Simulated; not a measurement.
# Simulated STM of Cr monolayer on Ir(100), started antiferromagnetic, part 2 of 5

What would an STM show on Cr monolayer on Ir(100), started antiferromagnetic at several biases?

Plane-wave DFT, PBE, built-in PAW (the session's first sound run).

So far, work function, upper face (eV): step 2 (relaxing the slab) 4.44.

### 3. Band densities for the images

This step: plane-wave DFT, PBE, built-in PAW; Tersoff-Hamann images.

In the Tersoff-Hamann model the current follows the density of the states between the Fermi level and the bias, at the tip's place. That density is a faint tail, so the mesh is dense, empty bands are added and converged tightly, and narrow windows give the spectrum.

File input.yaml:

```yaml
crystal:
  lattice:
    - [3.84, 0.0, 0.0]
    - [0.0, 3.84, 0.0]
    - [0.0, 0.0, 24.6636595745]
  atoms:
    - { symbol: Ir, position: [0.0, 0.0, 0.3446366089] }
    - { symbol: Ir, position: [0.5, 0.5, 0.3446366089] }
    - { symbol: Ir, position: [0.0, 0.5, 0.4224839371] }
    - { symbol: Ir, position: [0.5, 0.0, 0.4224839371] }
    - { symbol: Ir, position: [0.0, 0.0, 0.5005245886] }
    - { symbol: Ir, position: [0.5, 0.5, 0.5005245884] }
    - { symbol: Ir, position: [0.0, 0.5, 0.5815043366] }
    - { symbol: Ir, position: [0.5, 0.0, 0.5815043366] }
    - { symbol: Cr, position: [0.0, 0.0, 0.65323807], spin: 3.0 }
    - { symbol: Cr, position: [0.5, 0.5, 0.6532380712], spin: -3.0 }
magnetization:
  spin_polarized: true
kpoints:
  mp_grid: { grid: [16, 16, 1] }
hamiltonian:
  xc: pbe
scf:
  occupations: { method: fermi_dirac, width: 0.05 }
  convergence: { dr2_threshold: 1.0e-09 }
  n_extra_bands: 22
efield:
  axis: 3
  dipole_correction: true
  ramp_position: 0.97
  ramp_width: 0.06
output:
  band_densities:
    - { e_range: [-0.05, 0] }
    - { e_range: [-0.4, 0] }
    - { e_range: [-1.2, 0] }
    - { e_range: [0, 0.05] }
    - { e_range: [0, 0.4] }
    - { e_range: [0, 1.2] }
    - { e_range: [-2.0, -1.8] }
    - { e_range: [-1.8, -1.6] }
    - { e_range: [-1.6, -1.4] }
    - { e_range: [-1.4, -1.2] }
    - { e_range: [-1.2, -1.0] }
    - { e_range: [-1.0, -0.8] }
    - { e_range: [-0.8, -0.6] }
    - { e_range: [-0.6, -0.4] }
    - { e_range: [-0.4, -0.2] }
    - { e_range: [-0.2, 0.0] }
    - { e_range: [0.0, 0.2] }
    - { e_range: [0.2, 0.4] }
    - { e_range: [0.4, 0.6] }
    - { e_range: [0.6, 0.8] }
    - { e_range: [0.8, 1.0] }
    - { e_range: [1.0, 1.2] }
    - { e_range: [1.2, 1.4] }
    - { e_range: [1.4, 1.6] }
    - { e_range: [1.6, 1.8] }
    - { e_range: [1.8, 2.0] }
  band_residual_tolerance: 0.0001
  dos: { projected: true, e_range: [-5, 4] }
  write_potential: true
  write_density: true
  volumetric_format: npy
```

Command:

```sh
dft run input.yaml --threads 4 --pin off --max-ram 12288MiB --backend cpu --events-out ev --progress --plain --runs-dir out
```

Numbers of over 12 decimals in the logs are rounded to 6 here.

Output:

```text
[...]
Crystal: 10 atoms, lattice volume = 363.680 Å³
Basis set: ecut = 420 eV, 7139 PW (Γ)
Bands: 104, of which v1, the nominal top of the filled ones, is band 82 counted from 1 (81 counted from 0)
Symmetry: 8 space group operations
k-points: 45 of 256
[...]
Starting moments: Σ|m| = 6 μB on 2 of 10 sites
[...]
SCF iter   1: F=—  HF=-102236.808483 eV  |F-HF|=—  |Δ(HF+E_count)|=         —  Δρ=3.88e-2 (↑3.88e-2 ↓3.88e-2)  dr2=4.53e1  dr2_m=1.27e0  M=0.001 μB ∫|m|=3.955 μB  β_m=0.30  ethr=3.10e-3  p=-0.000 e·Å  D=-1.00e-6 V/Å  ΔV_dip=0.00 eV  dr2_dipole=8.62e0  V_vac-E_F(+/−)=6.53/6.53 eV  ⟨swp⟩=7.5  Hψ=39337  notcnv=0  defer=340
[...]
SCF iter  15: F=-102232.903586 eV  HF=-102232.903586 eV  |F-HF|=5.82e-11  |Δ(HF+E_count)|=  1.60e-10  Δρ=1.43e-7 (↑1.43e-7 ↓1.40e-7)  dr2=1.44e-10  dr2_m=5.32e-11  M=0.000 μB ∫|m|=6.385 μB  ethr=1.00e-12  p=0.086 e·Å  D=4.26e-2 V/Å  ΔV_dip=-1.05 eV  dr2_dipole=3.73e-12  V_vac-E_F(+/−)=4.44/5.49 eV  ⟨swp⟩=15.7  Hψ=40755  notcnv=0
SCF 1 converged in 15 iterations: F = -102232.903586 eV  dr2 = 1.44e-10
[...]
SCF converged after 15 iterations
Magnetization: 0.0000 μB (82.0000 up, 82.0000 down)
Absolute magnetization: 6.4059 μB (∫|ρ↑−ρ↓|, with the PAW one-centre terms)
[...]
Per-site moments (μB) at R_I (Å): [(-0.036491, 1.120057), (0.036491, 1.120057), (-1.9559325920757224e-7, 1.120057), (-1.9559325938200223e-7, 1.120057), (0.067673, 1.120057), (-0.067673, 1.120057), (-2.762807278986632e-7, 1.076975), (-2.762807278055872e-7, 1.076975), (2.685257, 1.076975), (-2.685256, 1.076975)]
Free energy (F): -102232.903586 eV
[...]
Internal energy: -102232.817632 eV  (E = F + TS)
E sigma→0 (E₀):  -102232.860609 eV
Entropy (-TS):   -0.085954 eV (-8.595 meV/atom)
Fermi energy:    6.196673 eV
Dipole field:    D = 0.042557 V/Å  (p = 0.085532 e·Å, saw-weighted, corrected)
Work function:   Φ+ = 4.4430 eV   Φ− = 5.4926 eV
[...]
--- Band table (eV; the first three rows and the last of 90) ---
  k-point 0 ↑: bands = [... 78 lower, 6.6141, 6.6141, 6.6386, 6.7654, 6.9723, 7.1949, 7.1949, 7.2037, ... 18 higher]
  k-point 1 ↑: bands = [... 78 lower, 6.5753, 6.5955, 6.6439, 6.7728, 6.9494, 7.1397, 7.1636, 7.1669, ... 18 higher]
  k-point 2 ↑: bands = [... 78 lower, 6.3451, 6.5116, 6.5567, 6.6134, 6.8445, 6.8618, 7.0436, 7.2159, ... 18 higher]
  k-point 44 ↓: bands = [... 78 lower, 5.8001, 5.8001, 6.3625, 6.4117, 6.4117, 6.6251, 6.8849, 6.8849, ... 18 higher]
--- Band densities, each state counted as filled ---
  window                                       electrons  max residual (eV)  cut levels
  e_range: [-0.05, 0]                0.304688 + 0.304688             4.9e-6           0
  e_range: [-0.4, 0]                 2.355469 + 2.355469             4.9e-6           0
  e_range: [-1.2, 0]                 8.886719 + 8.886719             4.9e-6           0
  e_range: [0, 0.05]                 0.171875 + 0.171875             5.9e-6           0
  e_range: [0, 0.4]                  2.214844 + 2.214844             2.1e-5           0
  e_range: [0, 1.2]                  7.109375 + 7.109375             3.5e-5           0
  e_range: [-2, -1.8]                1.203125 + 1.203125             2.5e-6           0
  e_range: [-1.8, -1.6]              1.140625 + 1.140625             2.4e-6           0
  e_range: [-1.6, -1.4]              0.949219 + 0.949219             2.6e-6           0
  e_range: [-1.4, -1.2]              1.164062 + 1.164062             2.5e-6           0
  e_range: [-1.2, -1]                1.550781 + 1.550781             2.8e-6           0
  e_range: [-1, -0.8]                1.628906 + 1.628906             2.6e-6           0
  e_range: [-0.8, -0.6]              1.640625 + 1.640625             2.7e-6           0
  e_range: [-0.6, -0.4]              1.710938 + 1.710938             2.7e-6           0
  e_range: [-0.4, -0.2]              1.257812 + 1.257812             2.9e-6           0
  e_range: [-0.2, 0]                 1.097656 + 1.097656             4.9e-6           0
  e_range: [0, 0.2]                  1.089844 + 1.089844             1.5e-5           0
  e_range: [0.2, 0.4]                1.125000 + 1.125000             2.1e-5           0
  e_range: [0.4, 0.6]                1.070312 + 1.070312             3.5e-5           0
  e_range: [0.6, 0.8]                1.472656 + 1.472656             3.5e-5           0
  e_range: [0.8, 1]                  1.562500 + 1.562500             3.2e-5           0
  e_range: [1, 1.2]                  0.789062 + 0.789062             3.1e-5           0
  e_range: [1.2, 1.4]                0.679688 + 0.679688             3.0e-5           0
  e_range: [1.4, 1.6]                0.539062 + 0.539062             3.0e-5           0
  e_range: [1.6, 1.8]                0.269531 + 0.269531             1.2e-5           0
  e_range: [1.8, 2]                  0.937500 + 0.937500             3.1e-5           0
```

Elapsed: 2.2 min, on 4 threads of Intel Xeon Platinum 8375C at 2.90GHz (Ice Lake), shared host; peak memory 3.6 GiB.

Numbers from this step:

```yaml
energy_at_zero_smearing: -102232.8606 eV
work_function_upper_face: 4.443 eV
work_function_lower_face: 5.493 eV
dipole_along_the_normal: 0.08553 e·Å
decay_constant_at_minus_0p05_v: 1.110 Å⁻¹
decay_constant_at_minus_0p4_v: 1.131 Å⁻¹
decay_constant_at_minus_1p2_v: 1.156 Å⁻¹
decay_constant_at_plus_0p05_v: 1.033 Å⁻¹
decay_constant_at_plus_0p4_v: 1.070 Å⁻¹
decay_constant_at_plus_1p2_v: 1.021 Å⁻¹
step_between_the_vacuum_levels: -1.050 eV
```

Tip height over the top atom over a1 and a2. Constant current at the density 3.112e-05 e/Å^3, sample bias +0.05 V, tip polarisation 0.4 along the up spin.

Ten even steps from '0' (2.951 Å) to '9' (3.016 Å):
```
888999999988777788999999988
888999999988777788999999988
999999999887777778899999999
999999999887766778899999999
999999999877666677899999999
999999998876655667889999999
999999988765555556788999999
999999887655444455678899999
999888876543333334567888899
888887765433222233456778888
888777655332111123355677788
777776654321000012345667777
777766554321000012345566777
777766554321000012345566777
777776654321000012345667777
888777655332111123355677788
888887765433222233456778888
999888876543333334567888899
999999887655444455678899999
999999988765555556788999999
999999998876655667889999999
999999999877666677899999999
999999999887766778899999999
999999999887777778899999999
888999999988777788999999988
888999999988777788999999988
888999999988777788999999988
```
Columns: a1 from 0 to 0.963; rows upwards: a2 from 0 to 0.963.

Tip height over the top atom over a1 and a2. Constant current at the density 1.506e-05 e/Å^3, sample bias +0.4 V, tip polarisation 0.4 along the up spin.

Ten even steps from '_' (4.457 Å) to '@' (4.539 Å):
```
@@@@@@@@@@%%%%##****++++++++++++++++****##%%%%@@@@@@@@
@@@@@@@@%%%%####****++++++====++++++****####%%%%@@@@@@
@@@@@@%%%%%%##****++++++========++++++****##%%%%%%@@@@
@@@@%%%%%%####**++++++============++++++**####%%%%%%@@
%%%%%%%%####****++++====--------====++++****####%%%%%%
%%%%######****++++====------------====++++****######%%
######******++++==----::::::::::::----==++++******####
********++++++==----::::::....::::::----==++++++******
******++++++==----::::............::::----==++++++****
++++++++++====--::::....________....::::--====++++++++
++++++++====--::::....____________....::::--====++++++
++++++====----::::..________________..::::----====++++
++++======----::....________________....::----======++
++++======----::....________________....::----======++
++++++====----::::..________________..::::----====++++
++++++++====--::::....____________....::::--====++++++
++++++++++====--::::....________....::::--====++++++++
******++++++==----::::............::::----==++++++****
********++++++==----::::::....::::::----==++++++******
######******++++==----::::::::::::----==++++******####
%%%%######****++++====------------====++++****######%%
%%%%%%%%####****++++====--------====++++****####%%%%%%
@@@@%%%%%%####**++++++============++++++**####%%%%%%@@
@@@@@@%%%%%%##****++++++========++++++****##%%%%%%@@@@
@@@@@@@@%%%%####****++++++====++++++****####%%%%@@@@@@
@@@@@@@@@@%%%%##****++++++++++++++++****##%%%%@@@@@@@@
@@@@@@@@@@%%%%##****++++++++++++++++****##%%%%@@@@@@@@
```
Columns: a1 from 0 to 0.963; rows upwards: a2 from 0 to 0.963.

Tip height over the top atom over a1 and a2. Constant current at the density 4.743e-05 e/Å^3, sample bias -0.05 V, tip polarisation 0.4 along the up spin.

Ten even steps from '_' (2.90 Å) to '@' (3.04 Å):
```
@@@@@@@@@@@@@@@@@@%%%%%%%%%%%%%%%%%%%%@@@@@@@@@@@@@@@@
@@@@@@@@@@@@@@@@@@%%%%%%%%####%%%%%%%%@@@@@@@@@@@@@@@@
@@@@@@@@@@@@@@@@%%%%%%############%%%%%%@@@@@@@@@@@@@@
@@@@@@@@@@@@@@%%%%%%################%%%%%%@@@@@@@@@@@@
@@@@@@@@@@@@%%%%%%####************####%%%%%%@@@@@@@@@@
@@@@@@@@@@%%%%%%####****++++++++****####%%%%%%@@@@@@@@
@@@@@@@@%%%%%%####**++++++====++++++**####%%%%%%@@@@@@
@@@@@@%%%%%%####**++++====----====++++**####%%%%%%@@@@
@@%%%%%%%%####**++====----::::----====++**####%%%%%%%%
%%%%%%%%####**++++==--::::....::::--==++++**####%%%%%%
%%%%%%####****++==--::............::--==++****####%%%%
%%%%%%####**++++==--::..________..::--==++++**####%%%%
%%%%######**++==--::....________....::--==++**######%%
%%%%######**++==--::....________....::--==++**######%%
%%%%%%####**++++==--::..________..::--==++++**####%%%%
%%%%%%####****++==--::............::--==++****####%%%%
%%%%%%%%####**++++==--::::....::::--==++++**####%%%%%%
@@%%%%%%%%####**++====----::::----====++**####%%%%%%%%
@@@@@@%%%%%%####**++++====----====++++**####%%%%%%@@@@
@@@@@@@@%%%%%%####**++++++====++++++**####%%%%%%@@@@@@
@@@@@@@@@@%%%%%%####****++++++++****####%%%%%%@@@@@@@@
@@@@@@@@@@@@%%%%%%####************####%%%%%%@@@@@@@@@@
@@@@@@@@@@@@@@%%%%%%################%%%%%%@@@@@@@@@@@@
@@@@@@@@@@@@@@@@%%%%%%############%%%%%%@@@@@@@@@@@@@@
@@@@@@@@@@@@@@@@@@%%%%%%%%####%%%%%%%%@@@@@@@@@@@@@@@@
@@@@@@@@@@@@@@@@@@%%%%%%%%%%%%%%%%%%%%@@@@@@@@@@@@@@@@
@@@@@@@@@@@@@@@@@@@@%%%%%%%%%%%%%%%%@@@@@@@@@@@@@@@@@@
```
Columns: a1 from 0 to 0.963; rows upwards: a2 from 0 to 0.963.

Tip height over the top atom over a1 and a2. Constant current at the density 1.173e-03 e/Å^3, sample bias -1.2 V, tip polarisation 0.4 along the up spin.

Ten even steps from '0' (2.950 Å) to '9' (3.023 Å):
```
999999998888888888889999999
999999988888777788888999999
999999888777777777788899999
999998887776666667778889999
999988877666666666677888999
999888776655555555667788899
998887766554444445566778889
888877665443333334456677888
888776654432222223445667788
888776554322111122345567788
888766543221000012234566788
887766543210000001234566778
887766543210000001234566778
887766543210000001234566778
887766543210000001234566778
888766543221000012234566788
888776554322111122345567788
888776654432222223445667788
888877665443333334456677888
998887766554444445566778889
999888776655555555667788899
999988877666666666677888999
999998887776666667778889999
999999888777777777788899999
999999988888777788888999999
999999998888888888889999999
999999998888888888889999999
```
Columns: a1 from 0 to 0.963; rows upwards: a2 from 0 to 0.963.

Density over a1 and a2. Constant height 4.5 Å over the top atom, sample bias +0.4 V.

Values in units of 1e-5 e/Å³, 12 rows by 16 columns, each cell a mean:
```
1.5 1.5 1.5 1.5 1.5 1.5 1.5 1.5 1.5 1.5 1.5 1.5 1.5 1.5 1.5 1.5
1.5 1.5 1.5 1.5 1.5 1.5 1.5 1.5 1.5 1.5 1.5 1.5 1.5 1.5 1.5 1.5
1.5 1.5 1.5 1.5 1.5 1.5 1.5 1.5 1.5 1.5 1.5 1.5 1.5 1.5 1.5 1.5
1.5 1.5 1.5 1.5 1.5 1.5 1.5 1.5 1.5 1.5 1.5 1.5 1.5 1.5 1.5 1.5
1.5 1.5 1.5 1.5 1.5 1.5 1.5 1.5 1.5 1.5 1.5 1.5 1.5 1.5 1.5 1.5
1.5 1.5 1.5 1.5 1.5 1.5 1.5 1.5 1.5 1.5 1.5 1.5 1.5 1.5 1.5 1.5
1.5 1.5 1.5 1.5 1.5 1.5 1.5 1.5 1.5 1.5 1.5 1.5 1.5 1.5 1.5 1.5
1.5 1.5 1.5 1.5 1.5 1.5 1.5 1.5 1.5 1.5 1.5 1.5 1.5 1.5 1.5 1.5
1.5 1.5 1.5 1.5 1.5 1.5 1.5 1.5 1.5 1.5 1.5 1.5 1.5 1.5 1.5 1.5
1.5 1.5 1.5 1.5 1.5 1.5 1.5 1.5 1.5 1.5 1.5 1.5 1.5 1.5 1.5 1.5
1.5 1.5 1.5 1.5 1.5 1.5 1.5 1.5 1.5 1.5 1.5 1.5 1.5 1.5 1.5 1.5
1.5 1.5 1.5 1.5 1.5 1.5 1.5 1.5 1.5 1.5 1.5 1.5 1.5 1.5 1.5 1.5
```
Columns: a1 from 0 to 0.963; rows upwards: a2 from 0 to 0.963.

Table of local density of states 4 A over the top atom by energy, zero at the Fermi level; values in e/(Å³ eV):

```tsv
energy (eV)	mean over the cell	over the first top atom	over the second top atom	over Cr (atom 9)	over Ir (atom 7)
-1.90	3.8e-6	3.4e-6	3.4e-6	3.4e-6	4.2e-6
-1.70	4.0e-6	3.8e-6	3.8e-6	3.8e-6	4.1e-6
-1.50	9.4e-6	9.5e-6	9.5e-6	9.5e-6	9.4e-6
-1.30	1.2e-5	1.2e-5	1.2e-5	1.2e-5	1.2e-5
-1.10	3.3e-5	3.1e-5	3.1e-5	3.1e-5	3.5e-5
-0.90	6.3e-5	6.1e-5	6.1e-5	6.1e-5	6.5e-5
-0.70	8.7e-5	8.5e-5	8.4e-5	8.5e-5	9.0e-5
-0.50	2.4e-4	2.4e-4	2.4e-4	2.4e-4	2.3e-4
-0.30	1.0e-4	9.9e-5	9.9e-5	9.9e-5	1.1e-4
-0.10	8.0e-5	7.6e-5	7.6e-5	7.6e-5	8.3e-5
-0.03	1.1e-4	1.1e-4	1.1e-4	1.1e-4	1.1e-4
0.03	8.3e-5	8.2e-5	8.2e-5	8.2e-5	8.3e-5
0.10	1.1e-4	1.1e-4	1.1e-4	1.1e-4	1.1e-4
0.30	1.1e-4	1.1e-4	1.1e-4	1.1e-4	1.1e-4
0.50	1.3e-4	1.4e-4	1.3e-4	1.4e-4	1.3e-4
0.70	2.8e-4	3.0e-4	3.0e-4	3.0e-4	2.7e-4
0.90	2.4e-4	2.5e-4	2.5e-4	2.5e-4	2.3e-4
1.10	1.3e-4	1.4e-4	1.4e-4	1.4e-4	1.2e-4
1.30	5.7e-5	6.1e-5	6.1e-5	6.1e-5	5.4e-5
1.50	6.4e-5	6.6e-5	6.6e-5	6.6e-5	6.3e-5
1.70	2.1e-5	2.3e-5	2.3e-5	2.3e-5	1.9e-5
1.90	9.0e-5	9.6e-5	9.6e-5	9.6e-5	8.6e-5
```

Spin polarisation of the vacuum states at 4 A against energy, zero at the Fermi level:

```tsv
energy (eV)	mean over the cell	over the first top atom	over the second top atom	over Cr (atom 9)	over Ir (atom 7)
-1.90	1.8e-5	-0.203	0.201	-0.203	-5.8e-4
-1.70	2.0e-5	-0.0923	0.0915	-0.0923	-3.4e-4
-1.50	2.4e-5	0.116	-0.115	0.116	3.2e-4
-1.30	2.4e-5	0.111	-0.110	0.111	2.7e-4
-1.10	2.4e-5	-0.218	0.216	-0.218	-7.1e-4
-0.90	2.6e-5	0.0586	-0.0582	0.0586	1.1e-4
-0.70	2.3e-5	0.0334	-0.0332	0.0334	1.9e-5
-0.50	2.4e-5	0.176	-0.175	0.176	5.1e-4
-0.30	1.9e-5	0.0737	-0.0733	0.0737	1.5e-4
-0.10	1.9e-5	0.117	-0.116	0.117	3.0e-4
-0.03	1.9e-5	0.254	-0.253	0.254	7.6e-4
0.03	2.4e-5	0.0762	-0.0757	0.0762	1.9e-4
0.10	2.3e-5	0.0837	-0.0832	0.0837	2.1e-4
0.30	2.3e-5	0.456	-0.453	0.456	0.00149
0.50	2.5e-5	0.521	-0.518	0.521	0.00180
0.70	2.5e-5	0.417	-0.414	0.417	0.00144
0.90	2.6e-5	0.276	-0.274	0.276	9.4e-4
1.10	2.7e-5	0.239	-0.237	0.239	8.4e-4
1.30	2.7e-5	0.367	-0.364	0.367	0.00130
1.50	2.9e-5	0.121	-0.121	0.121	3.4e-4
1.70	3.1e-5	0.199	-0.198	0.199	7.0e-4
1.90	2.7e-5	-0.218	0.217	-0.218	-8.8e-4
```

States from 0 to 1.2 eV. Planar mean of the window's density against height over the top atom:

```tsv
height over the top atom (Å)	planar mean of the window's density (e/Å³)
1.50	0.0233
1.75	0.0157
2.00	0.0102
2.25	0.00642
2.50	0.00399
2.75	0.00246
3.00	0.00150
3.25	9.1e-4
3.50	5.5e-4
3.75	3.3e-4
4.00	2.0e-4
4.25	1.2e-4
4.50	7.2e-5
4.75	4.3e-5
5.00	2.5e-5
5.25	1.5e-5
5.50	8.9e-6
5.75	5.3e-6
6.00	3.1e-6
6.25	1.9e-6
6.50	1.1e-6
6.75	6.6e-7
7.00	3.9e-7
```

[end of part 2 of 5]

[Logs are printed without paths, hosts, clocks, repeated set-up lines and the standing remarks that a program may print on its own settings, such as how far it seeks lower states.]

[Hosts, paths, dates, database ids (printed as entryN), source tags and the programs' standing remarks are cut or masked in the printed files.]
